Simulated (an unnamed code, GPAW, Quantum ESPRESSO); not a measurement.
# Photoemission of NH bridging a bond of graphene in every 8 sites, part 5 of 9

Aim: core-level components, unfolded bands and work function of NH bridging a bond of graphene in every 8 sites.

unnamed code, Quantum ESPRESSO 7.5 and GPAW 26.7.0; DFT, PBEsol, plane-wave PAW, default files, scalar-relativistic (the session's first sound run).

So far, work function, upper face (eV): step 2 (the plain sheet) 4.34; step 3 (relaxation) 4.49; step 4 (bands, DOS and potential) 4.49.

### Step 5. The same cell in Quantum ESPRESSO

This step: DFT, PBEsol, plane waves, ultrasoft GBRV pseudopotentials, scalar-relativistic (Quantum ESPRESSO 7.5).

The main run's cell is run in Quantum ESPRESSO, with other potentials, to see which digits hang on the program.

The input, scf.in:

```
&control
  calculation = 'scf'
  prefix = 'pes'
  outdir = './tmp'
  pseudo_dir = './pp'
  tprnfor = .true.
  tefield = .true.
  dipfield = .true.
/
&system
  ibrav = 0
  nat = 10
  ntyp = 4
  ecutwfc = 40.0
  ecutrho = 200.0
  occupations = 'smearing'
  nbnd = 30
  smearing = 'fd'
  degauss = 0.0022
  nspin = 2
  starting_magnetization(1) = 0.3
  starting_magnetization(2) = 0.06
  starting_magnetization(3) = 0.075
  edir = 3
  emaxpos = 0.98
  eopreg = 0.04
  eamp = 0.0
/
&electrons
  conv_thr = 6e-08
  mixing_beta = 0.3
  electron_maxstep = 120
  mixing_mode = 'local-TF'
/
ATOMIC_SPECIES
H 1.0080 h_pbesol_v1.4.uspp.F.UPF
N 14.0070 n_pbesol_v1.2.uspp.F.UPF
C 12.0110 c_pbesol_v1.2.uspp.F.UPF
C1 12.0110 c_pbesol_v1.2.uspp.F.UPF
CELL_PARAMETERS angstrom
 4.934000000 0.000000000 0.000000000
 -2.467000000 4.272969342 0.000000000
 0.000000000 0.000000000 16.374217571
ATOMIC_POSITIONS crystal
H 1.001153916 0.417837809 0.545853429
N 1.000951750 0.224754194 0.521413243
C 0.339337496 0.657798871 0.427619769
C1 0.167928461 0.819351728 0.428476283
C 0.662638509 0.319443709 0.427657168
C 0.834115401 0.652382100 0.428454867
C 0.340233540 0.151158665 0.427639830
C 0.826764493 0.148005987 0.442361447
C 0.661778942 0.811830247 0.427625154
C 0.175219901 0.322292997 0.442404840
K_POINTS automatic
12 12 1 0 0 0
```

On the command line:

```console
$ OMP_NUM_THREADS=1 mpirun -n 8 pw.x -nk 8 -in scf.in > scf.out
```

What it wrote:

```text
Program PWSCF v.7.5 starts

     This program is part of the open-source Quantum ESPRESSO suite
     for quantum simulation of materials; please cite
         "P. Giannozzi et al., J. Phys.:Condens. Matter 21 395502 (2009);
         "P. Giannozzi et al., J. Phys.:Condens. Matter 29 465901 (2017);
         "P. Giannozzi et al., J. Chem. Phys. 152 154105 (2020);
          URL
     in publications or presentations arising from this work. More details at

     Parallel version (MPI & OpenMP), running on       8 processor cores
     Number of MPI processes:                 8
     Threads/MPI process:                     1

     MPI processes distributed on     1 nodes
     336212 MiB available memory on the printing compute node when the environment starts

     Current dimensions of program PWSCF are:
     Max number of different atomic species (ntypx) = 10
     Max number of k-points (npk) =  40000
     Max angular momentum in pseudopotentials (lmaxx) =  4
     Presently no symmetry can be used with electric field

     K-points division:     npool     =       8
     Subspace diagonalization in iterative solution of the eigenvalue problem:
     a serial algorithm will be used

     G-vector sticks info
     --------------------
     sticks:   dense  smooth     PW     G-vecs:    dense   smooth      PW
     Sum        1189     955    295               111067    79571   13491

     Using Slab Decomposition

     bravais-lattice index     =            0
     lattice parameter (alat)  =       9.3239  a.u.
     unit-cell volume          =    2329.6253 (a.u.)^3
     number of atoms/cell      =           10
     number of atomic types    =            4
     number of electrons       =        38.00
     number of Kohn-Sham states=           30
     kinetic-energy cutoff     =      40.0000  Ry
     charge density cutoff     =     200.0000  Ry
     scf convergence threshold =      6.0E-08
     mixing beta               =       0.3000
     number of iterations used =            8  local-TF  mixing
     Exchange-correlation= SLA  PW   PSX  PSC
                           (   1   4  10   8   0   0   0)

     celldm(1)=   9.323909  celldm(2)=   0.000000  celldm(3)=   0.000000
     celldm(4)=   0.000000  celldm(5)=   0.000000  celldm(6)=   0.000000

     crystal axes: (cart. coord. in units of alat)
               a(1) = (   1.000000   0.000000   0.000000 )
               a(2) = (  -0.500000   0.866025   0.000000 )
               a(3) = (   0.000000   0.000000   3.318650 )

     reciprocal axes: (cart. coord. in units 2 pi/alat)
               b(1) = (  1.000000  0.577350 -0.000000 )
               b(2) = (  0.000000  1.154701  0.000000 )
               b(3) = (  0.000000 -0.000000  0.301327 )

     PseudoPot. # 1 for H  read from file:
     ./pp/h_pbesol_v1.4.uspp.F.UPF
     Pseudo is Ultrasoft, Zval =  1.0
     Generated by new atomic code, or converted to UPF format
     Using radial grid of  615 points,  2 beta functions with:
                l(1) =   0
                l(2) =   0
     Q(r) pseudized with  8 coefficients,  rinner =    0.700

     PseudoPot. # 2 for N  read from file:
     ./pp/n_pbesol_v1.2.uspp.F.UPF
     Pseudo is Ultrasoft + core correction, Zval =  5.0
     Generated by new atomic code, or converted to UPF format
     Using radial grid of  729 points,  4 beta functions with:
                l(1) =   0
                l(2) =   0
                l(3) =   1
                l(4) =   1
     Q(r) pseudized with  8 coefficients,  rinner =    0.900   0.900   0.900

     PseudoPot. # 3 for C  read from file:
     ./pp/c_pbesol_v1.2.uspp.F.UPF
     Pseudo is Ultrasoft + core correction, Zval =  4.0
     Generated by new atomic code, or converted to UPF format
     Using radial grid of  721 points,  4 beta functions with:
                l(1) =   0
                l(2) =   0
                l(3) =   1
                l(4) =   1
     Q(r) pseudized with  8 coefficients,  rinner =    1.100   1.100   1.100

     PseudoPot. # 4 for C  read from file:
     ./pp/c_pbesol_v1.2.uspp.F.UPF
     Pseudo is Ultrasoft + core correction, Zval =  4.0
     Generated by new atomic code, or converted to UPF format
     Using radial grid of  721 points,  4 beta functions with:
                l(1) =   0
                l(2) =   0
                l(3) =   1
                l(4) =   1
     Q(r) pseudized with  8 coefficients,  rinner =    1.100   1.100   1.100

     atomic species   valence    mass     pseudopotential
     H                 1.00     1.00800     H ( 1.00)
     N                 5.00    14.00700     N ( 1.00)
     C                 4.00    12.01100     C ( 1.00)
     C1                4.00    12.01100     C ( 1.00)

     Starting magnetic structure
     atomic species   magnetization
     H               0.300
     N               0.060
     C               0.075
     C1              0.000

     No symmetry found

   Cartesian axes

     site n.     atom                  positions (alat units)
         1        H      tau(   1) = (   0.7922350   0.3618582   1.8114963  )
         2        N      tau(   2) = (   0.8885747   0.1946428   1.7303879  )
         3        C      tau(   3) = (   0.0104381   0.5696705   1.4191202  )
         4        C1     tau(   4) = (  -0.2417474   0.7095794   1.4219627  )
         5        C      tau(   5) = (   0.5029167   0.2766464   1.4192443  )
         6        C      tau(   6) = (   0.5079244   0.5649795   1.4218916  )
         7        C      tau(   7) = (   0.2646542   0.1309072   1.4191868  )
         8        C      tau(   8) = (   0.7527615   0.1281769   1.4680427  )
         9        C      tau(   9) = (   0.2558638   0.7030656   1.4191381  )
        10        C      tau(  10) = (   0.0140734   0.2791139   1.4681867  )

     number of k points=    74  Fermi-Dirac smearing, width (Ry)=  0.0022
                       cart. coord. in units 2pi/alat
        k(    1) = (   0.0000000   0.0000000   0.0000000), wk =   0.0069444
        k(    2) = (   0.0000000   0.0962250   0.0000000), wk =   0.0138889
        k(    3) = (   0.0000000   0.1924501   0.0000000), wk =   0.0138889
        k(    4) = (   0.0000000   0.2886751   0.0000000), wk =   0.0138889
        k(    5) = (   0.0000000   0.3849002   0.0000000), wk =   0.0138889
        k(    6) = (   0.0000000   0.4811252   0.0000000), wk =   0.0138889
        k(    7) = (   0.0000000  -0.5773503   0.0000000), wk =   0.0069444
        k(    8) = (   0.0833333   0.0481125   0.0000000), wk =   0.0138889
[...]
total magnetization       =     0.00 Bohr mag/cell
     absolute magnetization    =     0.00 Bohr mag/cell

     iteration # 15     ecut=    40.00 Ry     beta= 0.30
     Davidson diagonalization with overlap
     ethr =  3.13E-08,  avg # of iterations =  1.7

     negative rho (up, down):  3.305E-04 3.306E-04

[...]

     total energy              =    -112.87278637 Ry
     estimated scf accuracy    <       0.00000808 Ry

     total magnetization       =     0.00 Bohr mag/cell
     absolute magnetization    =     0.00 Bohr mag/cell

     iteration # 16     ecut=    40.00 Ry     beta= 0.30
     Davidson diagonalization with overlap
     c_bands:  1 eigenvalues not converged
     ethr =  2.13E-08,  avg # of iterations =  6.7

     negative rho (up, down):  2.773E-04 2.774E-04

[...]

     total energy              =    -112.87278868 Ry
     estimated scf accuracy    <       0.00000436 Ry

     total magnetization       =    -0.00 Bohr mag/cell
     absolute magnetization    =     0.00 Bohr mag/cell

     iteration # 17     ecut=    40.00 Ry     beta= 0.30
     Davidson diagonalization with overlap
     ethr =  1.15E-08,  avg # of iterations =  2.2

     negative rho (up, down):  2.804E-04 2.804E-04

     Adding external electric field

     Computed dipole along edir(3) :
        Dipole               -0.0424 Ry au,         -0.1077 Debye
        Dipole field         -0.0002 Ry au,

        Potential amp.        0.0136 Ry
        Total length         29.7051 bohr

     Adding external electric field

     Computed dipole along edir(3) :
        Dipole               -0.0424 Ry au,         -0.1077 Debye
        Dipole field         -0.0002 Ry au,

        Potential amp.        0.0136 Ry
        Total length         29.7051 bohr

     total energy              =    -112.87278988 Ry
     estimated scf accuracy    <       0.00000031 Ry

     total magnetization       =    -0.00 Bohr mag/cell
     absolute magnetization    =     0.00 Bohr mag/cell

     iteration # 18     ecut=    40.00 Ry     beta= 0.30
     Davidson diagonalization with overlap
     ethr =  8.07E-10,  avg # of iterations =  1.4

     negative rho (up, down):  2.873E-04 2.873E-04

     Adding external electric field

     Computed dipole along edir(3) :
        Dipole               -0.0428 Ry au,         -0.1088 Debye
        Dipole field         -0.0002 Ry au,

        Potential amp.        0.0137 Ry
        Total length         29.7051 bohr

     Adding external electric field

     Computed dipole along edir(3) :
        Dipole               -0.0428 Ry au,         -0.1088 Debye
        Dipole field         -0.0002 Ry au,

        Potential amp.        0.0137 Ry
        Total length         29.7051 bohr

     total energy              =    -112.87279036 Ry
     estimated scf accuracy    <       0.00000016 Ry

     total magnetization       =    -0.00 Bohr mag/cell
     absolute magnetization    =     0.00 Bohr mag/cell

     iteration # 19     ecut=    40.00 Ry     beta= 0.30
     Davidson diagonalization with overlap
     ethr =  4.21E-10,  avg # of iterations =  2.0

     negative rho (up, down):  2.987E-04 2.987E-04

     Adding external electric field

     Computed dipole along edir(3) :
        Dipole               -0.0428 Ry au,         -0.1088 Debye
        Dipole field         -0.0002 Ry au,

        Potential amp.        0.0137 Ry
        Total length         29.7051 bohr

     Adding external electric field

     Computed dipole along edir(3) :
        Dipole               -0.0428 Ry au,         -0.1088 Debye
        Dipole field         -0.0002 Ry au,

        Potential amp.        0.0137 Ry
        Total length         29.7051 bohr

     total energy              =    -112.87279051 Ry
     estimated scf accuracy    <       0.00000010 Ry

     total magnetization       =    -0.00 Bohr mag/cell
     absolute magnetization    =     0.00 Bohr mag/cell

     iteration # 20     ecut=    40.00 Ry     beta= 0.30
     Davidson diagonalization with overlap
     ethr =  2.50E-10,  avg # of iterations =  2.0

     negative rho (up, down):  2.926E-04 2.926E-04

     Adding external electric field

     Computed dipole along edir(3) :
        Dipole               -0.0432 Ry au,         -0.1099 Debye
        Dipole field         -0.0002 Ry au,

        Potential amp.        0.0139 Ry
        Total length         29.7051 bohr

     Adding external electric field

     Computed dipole along edir(3) :
        Dipole               -0.0432 Ry au,         -0.1099 Debye
        Dipole field         -0.0002 Ry au,

        Potential amp.        0.0139 Ry
        Total length         29.7051 bohr

     Magnetic moment per site  (integrated on atomic sphere of radius R)
     atom   1 (R=0.086)  charge=  0.4431  magn= -0.0000
     atom   2 (R=0.086)  charge=  1.3417  magn= -0.0000
     atom   3 (R=0.115)  charge=  1.5900  magn= -0.0000
     atom   4 (R=0.119)  charge=  1.6880  magn=  0.0000
     atom   5 (R=0.115)  charge=  1.5896  magn=  0.0000
     atom   6 (R=0.115)  charge=  1.5761  magn= -0.0000
     atom   7 (R=0.115)  charge=  1.5904  magn= -0.0000
     atom   8 (R=0.115)  charge=  1.5699  magn= -0.0000
     atom   9 (R=0.115)  charge=  1.5903  magn=  0.0000
     atom  10 (R=0.115)  charge=  1.5699  magn=  0.0000

     End of self-consistent calculation

     Number of k-points >= 100: set verbosity='high' to print the bands.

     the Fermi energy is    -1.7399 ev

!    total energy              =    -112.87279047 Ry
     estimated scf accuracy    <          8.5E-09 Ry
     smearing contrib. (-TS)   =      -0.00003144 Ry
     internal energy E=F+TS    =    -112.87275903 Ry

     The total energy is F=E-TS. E is the sum of the following terms:
     one-electron contribution =    -905.93400314 Ry
     hartree contribution      =     459.66684690 Ry
     xc contribution           =     -34.96515404 Ry
     ewald contribution        =     368.35954117 Ry
     electric field correction =       0.00001008 Ry

     total magnetization       =    -0.00 Bohr mag/cell
     absolute magnetization    =     0.00 Bohr mag/cell

     convergence has been achieved in  20 iterations

     negative rho (up, down):  2.926E-04 2.926E-04

     Forces acting on atoms (cartesian axes, Ry/au):

     atom    1 type  1   force =    -0.00411490    0.00677233    0.00410402
     atom    2 type  2   force =     0.00373571   -0.00621497   -0.00280559
     atom    3 type  3   force =    -0.00298166   -0.00025885   -0.00089229
     atom    4 type  4   force =     0.00403055    0.00201156    0.00043341
     atom    5 type  3   force =     0.00206183    0.00242942   -0.00142339
     atom    6 type  3   force =    -0.00392908   -0.00220439    0.00081319
     atom    7 type  3   force =    -0.00136558   -0.00261374   -0.00055001
     atom    8 type  3   force =    -0.00467194   -0.00258829    0.00084148
     atom    9 type  3   force =     0.00255087    0.00018939   -0.00072870
     atom   10 type  3   force =     0.00468420    0.00247753    0.00020788

     Total force =     0.016640     Total SCF correction =     0.000178

     XML data file, charge density, pseudopotentials, collected wavefunctions

     Called by init_run:

     Called by electrons:

     Called by c_bands:

     Called by *egterg:

     Called by h_psi:

     General routines

     Parallel routines

=------------------------------------------------------------------------------=
   JOB DONE.
=------------------------------------------------------------------------------=
```

Numbers from this step:

- free energy: -1535.7125 eV
- Fermi energy: -1.740 eV

### Step 6. Quantum ESPRESSO: planar potential

pp.x writes the bare plus Hartree potential and average.x takes its planar mean, whose flat part in the vacuum is the vacuum level.

The input, pp.in:

```
&inputpp
  prefix = 'pes'
  outdir = './tmp'
  filplot = 'v.dat'
  plot_num = 11
/
```

The input, average.in:

```
1
v.dat
1.0
400
3
3.779
```

On the command line:

```console
$ OMP_NUM_THREADS=1 pp.x -in pp.in > pp.out
$ OMP_NUM_THREADS=1 average.x < average.in > average.out
```

What it wrote:

```text
[banner, memory and clock lines left out]
Program POST-PROC v.7.5 starts

          URL

     ./tmp/pes.save/

     IMPORTANT: XC functional enforced from input :
     Exchange-correlation= PBESOL
                           (   1   4  10   8   0   0   0)
     Any further DFT definition will be discarded
     Please, verify this is what you really want

     G-vector sticks info

     negative rho (up, down):  2.926E-04 2.926E-04

     Adding external electric field

     Computed dipole along edir(3) :
        Dipole               -0.0432 Ry au,         -0.1099 Debye
        Dipole field         -0.0002 Ry au,

        Potential amp.        0.0139 Ry
        Total length         29.7051 bohr

     Adding external electric field

     Computed dipole along edir(3) :
        Dipole               -0.0432 Ry au,         -0.1099 Debye
        Dipole field         -0.0002 Ry au,

        Potential amp.        0.0139 Ry
        Total length         29.7051 bohr

     Calling punch_plot, plot_num =  11

     Adding external electric field

     Computed dipole along edir(3) :
        Dipole               -0.0432 Ry au,         -0.1099 Debye
        Dipole field         -0.0002 Ry au,

        Potential amp.        0.0139 Ry
        Total length         29.7051 bohr

     Writing data to file  v.dat
     Message from routine chdens:
     namelist plot not found or invalid, exiting
```

This step gave:

| Property | Result |
| --- | --- |
| work function, upper face | 4.505 eV |
| work function, lower face | 4.309 eV |

From the Fermi level. Table of planar mean, electrostatic potential by z:

z (Å), planar mean, electrostatic potential (eV) and a bar from the least value:
```
      0.0        4.4 ##############################
      0.5        4.3 ##############################
      1.0        4.3 ##############################
      1.5        4.3 ##############################
      2.0        4.3 ##############################
      2.5        4.3 ##############################
      3.0        4.3 ##############################
      3.5        4.3 ##############################
      4.0        4.3 ##############################
      4.5        4.3 ##############################
      5.0        4.2 ##############################
      5.5        3.9 #############################
      6.0        2.3 ############################
      6.5       -7.0 ###################
      7.0      -27.1 
      7.5      -12.8 ##############
      8.0       -0.2 ##########################
      8.5       -0.9 #########################
      9.0        1.9 ############################
      9.5        4.0 ##############################
     10.0        4.4 ##############################
     10.5        4.5 ##############################
     11.0        4.5 ##############################
     11.5        4.5 ##############################
     12.0        4.5 ##############################
     12.5        4.5 ##############################
     13.0        4.5 ##############################
     13.5        4.5 ##############################
     14.0        4.5 ##############################
     14.5        4.5 ##############################
     15.0        4.5 ##############################
     15.5        4.5 ##############################
     16.0        4.5 ##############################
```

(Continued in part 6 of 9.)

[Logs are printed without paths, hosts, clocks, repeated set-up lines and the standing remarks that a program may print on its own settings, such as how far it seeks lower states.]

[Hosts, paths, dates, database ids (printed as entryN), source tags and the programs' standing remarks are cut or masked in the printed files.]

[Maps of the electrostatic potential energy from the unnamed code leave out the sawtooth potential of an applied field or a dipole correction, so their vacuum need not be flat; work functions include it.]
